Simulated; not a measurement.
# What other settings do to the phonons of (SiC)2(GaN)1 [001] superlattice, started as zinc blende

Which inputs matter for the phonons of (SiC)2(GaN)1 [001] superlattice, started as zinc blende, and which break the run?

Main program and level: unnamed code; DFT PBE, scalar-relativistic, plane waves, PAW.

The structure was built from a prototype and need not be the compound's stable phase.

## (1) Starting point

Symmetry: Imm2, No. 44, orthorhombic system. The conventional cell has a = 3.126 Å, b = 3.127 Å, c = 13.304 Å, α = 90.00°, β = 90.00°, γ = 90.00°. C has 4 Si at 1.87 to 1.93 Å nearest. Nearest to C lie 2 Si at 1.87 Å and 2 Ga at 1.95 Å. Nearest to Ga lie 2 C at 1.95 Å and 2 N at 2.04 Å. Nearest to N lie 2 Si at 1.85 Å and 2 Ga at 2.04 Å. Si has 2 N at 1.85 Å and 2 C at 1.87 Å nearest. Nearest to Si lie 4 C at 1.87 to 1.93 Å. Farther neighbours and most contacts between anions are not listed.

Structure file:

```cif
data_structure
_symmetry_space_group_name_H-M 'P 1'
_symmetry_Int_Tables_number 1
_cell_length_a 3.1264
_cell_length_b 3.1273
_cell_length_c 7.0099
_cell_angle_alpha 102.889
_cell_angle_beta 77.115
_cell_angle_gamma 90.000
_cell_volume 65.04
loop_
_atom_site_label
_atom_site_type_symbol
_atom_site_fract_x
_atom_site_fract_y
_atom_site_fract_z
_atom_site_occupancy
C1 C 0.42002 0.07998 0.15997 1
C2 C 0.75769 0.74231 0.48462 1
Ga3 Ga 0.66970 0.33030 0.66060 1
N4 N 0.07081 0.42919 0.85838 1
Si5 Si 0.99708 0.00292 0.00583 1
Si6 Si 0.33470 0.66530 0.33060 1
```

## (2) Modes at Γ

The cell comes from relaxations at this level that are not shown. The zone centre is the only wavevector solved here; it holds the modes that light can see, as far as symmetry allows. The response to a homogeneous field gives the Born charges and the dielectric tensor, and its change with displacement the Raman tensors.

Contents of input.yaml:

```yaml
crystal:
  lattice:
    - [2.2107151552, 2.2107151552, 0.0]
    - [-2.2113376612, 2.2113376612, 0.0]
    - [2.2110264082, -0.000311253, 6.6520506279]
  atoms:
    - { symbol: C, position: [0.4200168915, 0.0799831085, 0.1599662169] }
    - { symbol: C, position: [0.7576885774, 0.7423114226, 0.4846228451] }
    - { symbol: Ga, position: [0.6697015519, 0.3302984481, 0.6605968961] }
    - { symbol: "N", position: [0.0708100398, 0.4291899602, 0.8583799203] }
    - { symbol: Si, position: [-0.0029160828, 0.0029160828, 0.0058321656] }
    - { symbol: Si, position: [0.3346990222, 0.6653009778, 0.3306019557] }
kpoints:
  mp_grid: { grid: [8, 8, 8] }
hamiltonian:
  xc: pbe
scf:
  occupations: { method: fixed }
output:
  eigenvalues: true
phonons:
  method: dfpt
  dielectric: true
  rigid_motions: translations
  raman: true
```

Run with:

```sh
$ dft run input.yaml --threads 8 --pin off --max-ram 14336MiB --backend cpu --events-out ev --progress --plain --runs-dir out
```

Numbers of over 12 decimals in the logs are rounded to 6 here.

The log of the run:

```text
Warning: crystal.symmetry: narrowed to the stabiliser of the run's FFT grids — unitary ops 4 → 1. A phonons.method: dfpt run fills in the rows of the dynamical matrix that it does not solve by its symmetry operations, which is exact only for operations that map its FFT grids onto themselves: filled in by any other, the frequencies could depend on the order in which like atoms are typed, or, by more than the grids' own error, on where the crystal sits among the grids' points. Excluded: 3 operations. The run can therefore solve more perturbations, solve them on more k-points, or both, and cost more. [rest of the remark cut]
Engine: dft, x86_64-unknown-linux-gnu
Pseudopotentials: kind: paw
Pseudopotential: C, paw, valence charge 4, recommended cutoff 420 eV (normal), C.paw
Pseudopotential: Ga, paw, valence charge 13, recommended cutoff 420 eV (normal), Ga.paw
Pseudopotential: N, paw, valence charge 5, recommended cutoff 420 eV (normal), N.paw
Pseudopotential: Si, paw, valence charge 4, recommended cutoff 420 eV (normal), Si.paw
Functional definition: PBE
  parameter kappa = 0.804
  parameter beta = 0.066725
  exchange = pbe_x(kappa = kappa, mu = beta*pi^2/3)
  correlation = pbe_c(beta = beta)
Crystal: 6 atoms, lattice volume = 65.039 Å³
Basis set: ecut = 420 eV, 1275 PW (Γ), exchange–correlation on 48×48×96 points (8 copies of the dense FFT grid, shifted against one another)
Bands: 23, of which v1, the nominal top of the filled ones, is band 17 counted from 1 (16 counted from 0)
Symmetry: 4 space group operations
k-points: 260 of 512 (irreducible under 1 space group operation, time reversal used)
Non-local potential: C, projectors of the file, l = 0: 2, l = 1: 2, l = 2: 1
Non-local potential: Ga, projectors of the file, l = 0: 2, l = 1: 2, l = 2: 3, l = 3: 1
Non-local potential: N, projectors of the file, l = 0: 2, l = 1: 2, l = 2: 1
Non-local potential: Si, projectors of the file, l = 0: 2, l = 1: 2, l = 2: 2
PAW form: soft (Blöchl's): semilocal exchange-correlation on the pseudo side does not see the compensation charge
PAW one-centre angular grid: C, 110 points (default); XC on 64 Gauss nodes
PAW one-centre angular grid: Ga, 590 points (default); XC on 64 Gauss nodes
PAW one-centre angular grid: N, 110 points (default); XC on 64 Gauss nodes
PAW one-centre angular grid: Si, 110 points (default); XC on 64 Gauss nodes
Initial density: superposition of atomic densities (neutral atoms: chi_scale 0, normalization atom), corrected by the library's trained network
Initial wavefunctions: pseudopotential atomic-orbital guess
Functional: x = pbe(κ = 0.804, μ = 0.219515), c = pbe(β = 0.066725)
SCF iter   1: F=—  HF=-5941.978546 eV  |F-HF|=—  |Δ(HF+E_count)|=         —  Δρ=3.77e-3  dr2=3.04e-2  ethr=1.77e-3  ⟨swp⟩=4.1  Hψ=25784  notcnv=0  defer=1021
preconditioner: auto → none  [insulator: Δε(μ)=1.176 eV  Ē_g=14.244 eV  n_scr=12 (ndim 8)  ℏωp=26.8 eV  f_vac=0.000  ε∞_Penn≈4.6]
SCF iter   2: F=—  HF=-5941.977822 eV  |F-HF|=—  |Δ(HF+E_count)|=   7.24e-4  Δρ=3.65e-3  dr2=2.43e-2  ethr=8.93e-5  ⟨swp⟩=3.4  Hψ=12009  notcnv=0  defer=1040
SCF iter   3: F=—  HF=-5941.972142 eV  |F-HF|=—  |Δ(HF+E_count)|=   5.68e-3  Δρ=9.74e-4  dr2=3.99e-4  ethr=7.15e-5  ⟨swp⟩=2.2  Hψ=7733  notcnv=0  defer=1040
SCF iter   4: F=—  HF=-5941.972235 eV  |F-HF|=—  |Δ(HF+E_count)|=   9.31e-5  Δρ=4.56e-4  dr2=1.86e-4  ethr=1.17e-6  ⟨swp⟩=2.0  Hψ=10040  notcnv=0  defer=1040
SCF iter   5: F=—  HF=-5941.972222 eV  |F-HF|=—  |Δ(HF+E_count)|=   1.35e-5  Δρ=1.77e-4  dr2=1.75e-5  ethr=5.47e-7  ⟨swp⟩=2.1  Hψ=7759  notcnv=0  defer=665
SCF iter   6: F=—  HF=-5941.972225 eV  |F-HF|=—  |Δ(HF+E_count)|=   3.47e-6  Δρ=7.08e-5  dr2=1.29e-6  ethr=5.14e-8  ⟨swp⟩=2.1  Hψ=7502  notcnv=0  defer=467
SCF iter   7: F=—  HF=-5941.972228 eV  |F-HF|=—  |Δ(HF+E_count)|=   2.65e-6  Δρ=2.00e-5  dr2=1.44e-7  ethr=3.78e-9  ⟨swp⟩=2.2  Hψ=9135  notcnv=0  defer=446
SCF iter   8: F=—  HF=-5941.972228 eV  |F-HF|=—  |Δ(HF+E_count)|=   1.19e-7  Δρ=5.07e-6  dr2=1.19e-8  ethr=4.24e-10  ⟨swp⟩=2.0  Hψ=9684  notcnv=0  defer=446
SCF iter   9: F=—  HF=-5941.972228 eV  |F-HF|=—  |Δ(HF+E_count)|=   7.09e-9  Δρ=1.87e-6  dr2=2.24e-9  ethr=3.50e-11  ⟨swp⟩=2.0  Hψ=9951  notcnv=0  defer=446
SCF iter  10: F=—  HF=-5941.972228 eV  |F-HF|=—  |Δ(HF+E_count)|=  2.16e-10  Δρ=6.43e-7  dr2=2.15e-10  ethr=6.58e-12  ⟨swp⟩=2.0  Hψ=9118  notcnv=0  defer=446
SCF iter  11: F=-5941.972228 eV  HF=-5941.972228 eV  |F-HF|=5.46e-11  |Δ(HF+E_count)|=  1.73e-11  Δρ=2.12e-7  dr2=7.41e-11  ethr=1.00e-12  ⟨swp⟩=12.4  Hψ=37732  notcnv=0
SCF 1 converged in 11 iterations: F = -5941.972228 eV  dr2 = 7.41e-11
  greatest PAW one-centre occupation: 0.995 electrons in one spin orbital (limit 2), on the Ga atom at site 2 (counted from 0), in its partial waves of l = 2
NSCF: frozen V_eff on 4 k-points
DFPT response loops at Γ: preconditioner auto → Resta (q_TF=auto, 2.449 Å⁻¹)  ε∞=7.6 (no band partly filled); β = 1.00, the filter's whole step (`scf.mixing.beta` (0.50) is not read by the response loops at its default; to damp them type it under 1.00, their step now; it binds the ground state too); Broyden in place of MSR1
── the response to a field inside a basis, on 12×12×8 k-points: an SCF that follows is theirs, and a resumed run solves both again ──
Bands: 18, of which v1, the nominal top of the filled ones, is band 17 counted from 1 (16 counted from 0)
k-points: 576 of 1152 (irreducible under 1 space group operation, time reversal used)
Initial density: handed on by an earlier stage of this run
Initial wavefunctions: pseudopotential atomic-orbital guess (no wavefunctions were taken with the density)
Eigensolver: Dense (576 Hₖ)
SCF iter   1: F=—  HF=-5941.965277 eV  |F-HF|=—  |Δ(HF+E_count)|=         —  Δρ=3.00e-4  dr2=1.64e-5  ethr=1.00e-1
preconditioner: auto → none  [insulator: Δε(μ)=1.257 eV  Ē_g=11.931 eV  n_scr=12 (ndim 8)  ℏωp=26.8 eV  f_vac=0.000  ε∞_Penn≈6.1]
SCF iter   2: F=—  HF=-5941.965283 eV  |F-HF|=—  |Δ(HF+E_count)|=   6.16e-6  Δρ=1.78e-4  dr2=8.51e-6  ethr=4.82e-8
SCF iter   3: F=—  HF=-5941.965290 eV  |F-HF|=—  |Δ(HF+E_count)|=   7.35e-6  Δρ=1.29e-4  dr2=2.16e-5  ethr=2.50e-8
SCF iter   4: F=—  HF=-5941.965285 eV  |F-HF|=—  |Δ(HF+E_count)|=   4.78e-6  Δρ=1.64e-5  dr2=3.02e-7  ethr=2.50e-8
SCF iter   5: F=—  HF=-5941.965285 eV  |F-HF|=—  |Δ(HF+E_count)|=   4.14e-8  Δρ=5.82e-6  dr2=1.42e-8  ethr=8.88e-10
SCF iter   6: F=—  HF=-5941.965285 eV  |F-HF|=—  |Δ(HF+E_count)|=   2.64e-9  Δρ=2.58e-6  dr2=4.23e-9  ethr=4.19e-11
SCF iter   7: F=—  HF=-5941.965285 eV  |F-HF|=—  |Δ(HF+E_count)|=  1.25e-10  Δρ=7.06e-7  dr2=4.04e-10  ethr=1.24e-11
[...]
E_smearing   = -0.000000  (= −TS)
  E_closure    = 0.000000  (closes the sum)
  Σ components = -5941.972228   (vs F -5941.972228, Δ=0.00e0)
--- Band table (eV; the first three rows and the last of 260) ---
  k-point 0: bands = [... 13 lower, 7.5789, 9.1030, 9.3314, 10.1638, 11.8228, 12.8255, 14.1693, 14.7767, ... 2 higher]
  k-point 1: bands = [... 13 lower, 7.6148, 8.9406, 9.2615, 10.1180, 11.7099, 13.0839, 14.1786, 14.8313, ... 2 higher]
  k-point 2: bands = [... 13 lower, 7.7053, 8.5302, 9.0682, 10.0041, 11.5268, 13.6292, 14.1712, 15.0385, ... 2 higher]
  k-point 259: bands = [... 13 lower, 5.5933, 5.6757, 6.6913, 6.8612, 11.3945, 13.4820, 14.2577, 14.4118, ... 2 higher]
--- Phonons (Γ-DFPT): 18 representative perturbations + reference, on 260 of 512 k-points (Σ response iterations 60) ---
  ASR residual: 2.320e-4 → 0.000e0 eV/Å²; symmetrization residual: 1.146e-6 eV/Å²
  The last average, over the group as it would stand without the narrowing to the FFT grids, took up to 9.797e-6 eV/Å² of the zone centre's force constants
  ASR residual per site (eV/Å²): 8.26e-5 2.32e-4 3.82e-5 5.81e-5 1.28e-5 2.52e-5
  Γ frequencies (cm⁻¹): 0.00 0.00 0.00 196.87 216.45 302.26 311.72 342.02 467.24 505.63 621.04 647.50 694.70 705.86 785.37 813.55 818.63 826.50
  ε∞ (high-frequency dielectric tensor):
        6.684150    -0.027715     0.000000
       -0.027715     6.684150    -0.000000
        0.000000    -0.000000     6.856423
  ε⁰ (static dielectric tensor: ions relaxed, cell fixed):
       11.178550    -0.002652     0.000000
       -0.002652    11.178550    -0.000000
        0.000000    -0.000000    11.276959
  ε⁰ − ε∞ (ionic part):
        4.494400     0.025063     0.000000
        0.025063     4.494400    -0.000000
        0.000000    -0.000000     4.420536
  softest optical mode at Γ: 196.87 cm⁻¹; the repairs (sum rule, projections) moved no ω² at Γ by more than (3.26 cm⁻¹)²
  Born effective charges Z* (e; rows j = field, columns β = displacement):
    site 0:
        -2.72254   -0.05830    0.00000
        -0.05830   -2.72254    0.00000
         0.00000   -0.00000   -2.59495
    site 1:
        -2.68789   -0.11506    0.00000
        -0.11506   -2.68789    0.00000
        -0.00000   -0.00000   -2.49120
    site 2:
         2.33625    0.01511    0.00000
         0.01511    2.33625   -0.00000
        -0.00000   -0.00000    2.83067
    site 3:
        -2.84446    0.21376   -0.00000
         0.21376   -2.84446    0.00000
        -0.00000   -0.00000   -3.20523
    site 4:
         3.18658   -0.13771   -0.00000
        -0.13771    3.18658    0.00000
         0.00000    0.00000    3.04257
    site 5:
         2.73207    0.08220    0.00000
         0.08220    2.73207   -0.00000
         0.00000    0.00000    2.41815
  Z* charge neutrality: 6.550e-3 e pre-enforcement
  solved inside a basis spanned on kpoints, on 12×12×8 k-points, which do not settle them: ε∞ is read to err by 4.3e-2, Z* by 2.4e-2 e (field_mesh: kpoints solves on kpoints); Z* is corrected for what the basis lacks
  Raman tensors (in the event stream and the table raman_tensors.tsv): an entry may err by 3.0e1 Å², one of the second-order susceptibility by 2.2e1 pm/V (basis, points and sum rule); their sum over the sites missed zero by 9.548e-5 Å² ahead of its enforcement
  optical modes at Γ without the LO–TO term, one row a degenerate level:
      ω (cm⁻¹)  modes    IR ((D/Å)²/amu)  static Raman (Å⁴/amu)  depolarisation
        196.87      1             0.7442                 0.6285           0.750
        216.45      1             0.0006                 0.8059           0.750
        302.26      1             0.0286                 3.0169           0.750
        311.72      1             0.0031                 3.2738           0.750
        342.02      1             1.8001                53.3087           0.056
        467.24      1             0.4951                20.7278           0.016
        505.63      1            13.4245                 0.9474           0.750
        621.04      1            32.5628                44.0438           0.750
        647.50      1            39.8871                 3.8063           0.247
        694.70      1             0.0572                 4.5941           0.750
        705.86      1            25.7588                22.0861           0.750
        785.37      1            11.2626                 0.4831           0.750
        813.55      1            11.8160                20.8177           0.746
        818.63      1            31.8551                22.6674           0.750
        826.50      1             2.8373               144.1277           0.077
  optical modes at Γ + LO–TO along q̂ = [1.0000, 0.0000, 0.0000]:
      ω (cm⁻¹)  modes    IR ((D/Å)²/amu)  static Raman (Å⁴/amu)  depolarisation
        199.59      1             0.5203                 1.3742           0.750
        216.45      1             0.0003                 0.7929           0.750
        302.32      1             0.0200                 3.2633           0.750
        311.72      1             0.0019                 3.2165           0.750
        342.02      1             1.8001                53.3087           0.056
        467.24      1             0.4951                20.7278           0.016
        519.98      1            12.2930                 7.5000           0.750
        647.50      1            39.8871                 3.8063           0.247
        650.84      1             9.5923                18.0955           0.750
        694.72      1             0.0062                 5.2282           0.750
        737.67      1            40.2799                31.4628           0.750
        793.86      1             1.3497                 3.9554           0.750
        813.55      1            11.8160                20.8177           0.746
        826.50      1             2.8373               144.1277           0.077
        916.99      1            51.6338               154.0311           0.750
  optical modes at Γ + LO–TO along q̂ = [0.0000, 1.0000, 0.0000]:
      ω (cm⁻¹)  modes    IR ((D/Å)²/amu)  static Raman (Å⁴/amu)  depolarisation
        199.59      1             0.5203                 1.3742           0.750
        216.45      1             0.0003                 0.7929           0.750
        302.32      1             0.0200                 3.2633           0.750
        311.72      1             0.0019                 3.2165           0.750
        342.02      1             1.8001                53.3087           0.056
        467.24      1             0.4951                20.7278           0.016
        519.98      1            12.2930                 7.5000           0.750
        647.50      1            39.8871                 3.8063           0.247
        650.84      1             9.5923                18.0955           0.750
        694.72      1             0.0062                 5.2282           0.750
[...]
optical modes at Γ + LO–TO along q̂ = [0.0000, 0.0000, 1.0000]:
      ω (cm⁻¹)  modes    IR ((D/Å)²/amu)  static Raman (Å⁴/amu)  depolarisation
[...]
311.72      1             0.0031                 3.2738           0.750
        348.96      1             0.5550                48.7122           0.087
        468.49      1             0.1200                21.3258           0.009
        505.63      1            13.4245                 0.9474           0.750
        621.04      1            32.5628                44.0438           0.750
        694.70      1             0.0572                 4.5941           0.750
        705.86      1            25.7588                22.0861           0.750
        736.77      1            12.1258                15.8123           0.241
        785.37      1            11.2626                 0.4831           0.750
        818.63      1            31.8551                22.6674           0.750
        823.85      1             0.2291               124.6541           0.160
        899.19      1            43.8058               220.8962           0.142
[key lines of the parts left out:]
SCF converged after 11 iterations
Free energy (F): -5941.972228 eV
Fermi energy:    10.313062 eV
```

Elapsed: 4.3 min, on 8 threads of AMD EPYC 9R45, shared host; peak memory 6.4 GiB; 32 min of CPU time.

In the SCF lines HF is the Harris–Foulkes energy and dr2 the Hartree energy of the density residual, in eV; the loop may stop once dr2 is under the threshold and the program's other checks hold. Hψ counts applications of the Hamiltonian.

Numbers from this step:

| Property | Result |
| --- | --- |
| gap on the k-mesh | 1.033 eV |
| volume per atom | 10.84 Å³ |
| sum-rule residual before enforcement | 2.32e-4 eV/Å² |
| miss of the charge sum rule | 0.006550 e |
| estimated error of the dielectric tensor | 0.04316 |
| estimated error of the Born charges | 0.02358 e |
| point group | mm2 |
| highest optical mode at the zone centre (no LO-TO term) | 826.5 cm⁻¹ |
| lowest optical zone-centre mode | 196.9 cm⁻¹ |
| mean high-frequency dielectric constant | 6.742 |
| largest Born charge (third of the trace) | 3.139 e |
| mean static dielectric constant | 11.21 |
| top of the zone-centre spectrum with the field | 917.0 cm⁻¹ |

Without the LO-TO term. Patterns of degenerate modes are one choice out of their space. Modes at Γ, with each element's share of the kinetic energy:

| mode | frequency (cm⁻¹) | symmetry | C % | Ga % | N % | Si % |
| --- | --- | --- | --- | --- | --- | --- |
| 1 | 0.0 | acoustic | 15 | 43 | 9 | 34 |
| 2 | 0.0 | acoustic | 15 | 43 | 9 | 34 |
| 3 | 0.0 | acoustic | 15 | 43 | 9 | 34 |
| 4 | 196.9 | B1 | 13 | 54 | 0 | 33 |
| 5 | 216.4 | B2 | 8 | 46 | 8 | 38 |
| 6 | 302.3 | B1 | 20 | 1 | 4 | 75 |
| 7 | 311.7 | B2 | 7 | 3 | 8 | 81 |
| 8 | 342.0 | A1 | 13 | 53 | 3 | 31 |
| 9 | 467.2 | A1 | 10 | 1 | 21 | 68 |
| 10 | 505.6 | B1 | 3 | 3 | 87 | 7 |
| 11 | 621.0 | B2 | 3 | 0 | 69 | 28 |
| 12 | 647.5 | A1 | 21 | 2 | 52 | 25 |
| 13 | 694.7 | B2 | 87 | 4 | 3 | 6 |
| 14 | 705.9 | B2 | 80 | 5 | 2 | 12 |
| 15 | 785.4 | B1 | 74 | 0 | 0 | 25 |
| 16 | 813.5 | A1 | 60 | 0 | 13 | 27 |
| 17 | 818.6 | B1 | 75 | 0 | 0 | 25 |
| 18 | 826.5 | A1 | 81 | 1 | 2 | 16 |

Displacements in mode 4 (196.9 cm⁻¹), the largest set to 1:
```
C1  -0.83 -0.83  0.00
C2  -0.81 -0.81  0.00
Ga3  1.00  1.00  0.00
N4  -0.07 -0.07  0.00
Si5 -0.79 -0.79  0.00
Si6 -0.95 -0.95  0.00
```

Displacements in mode 12 (647.5 cm⁻¹), the largest set to 1:
```
C1   0.00  0.00  0.00
C2   0.00  0.00  0.68
Ga3  0.00  0.00 -0.10
N4   0.00  0.00  1.00
Si5  0.00  0.00 -0.48
Si6  0.00  0.00 -0.07
```

Before it was imposed, the acoustic sum rule was missed by 2.3e-4 eV/Å² and the charge sum rule by 0.0066 e. Small misses are needed for a sound result but don't prove that mesh and cutoff are converged. The lowest optical mode is real, 197 cm⁻¹.

The log warns of the k mesh: “the force constants stand on the 8×8×8 k-mesh, whose period is 12.29 times the interband length at k = (0.0000, 0.0000, -0.5000), direct gap 1.514 eV, under 14: take them and everything formed from them as unconverged”.

(Continued in part 2 of 2.)

[Logs are printed without paths, hosts, clocks, repeated set-up lines and the standing remarks that a program may print on its own settings, such as how far it seeks lower states.]

[Hosts, paths, dates, database ids (printed as entryN), source tags and the programs' standing remarks are cut or masked in the printed files.]
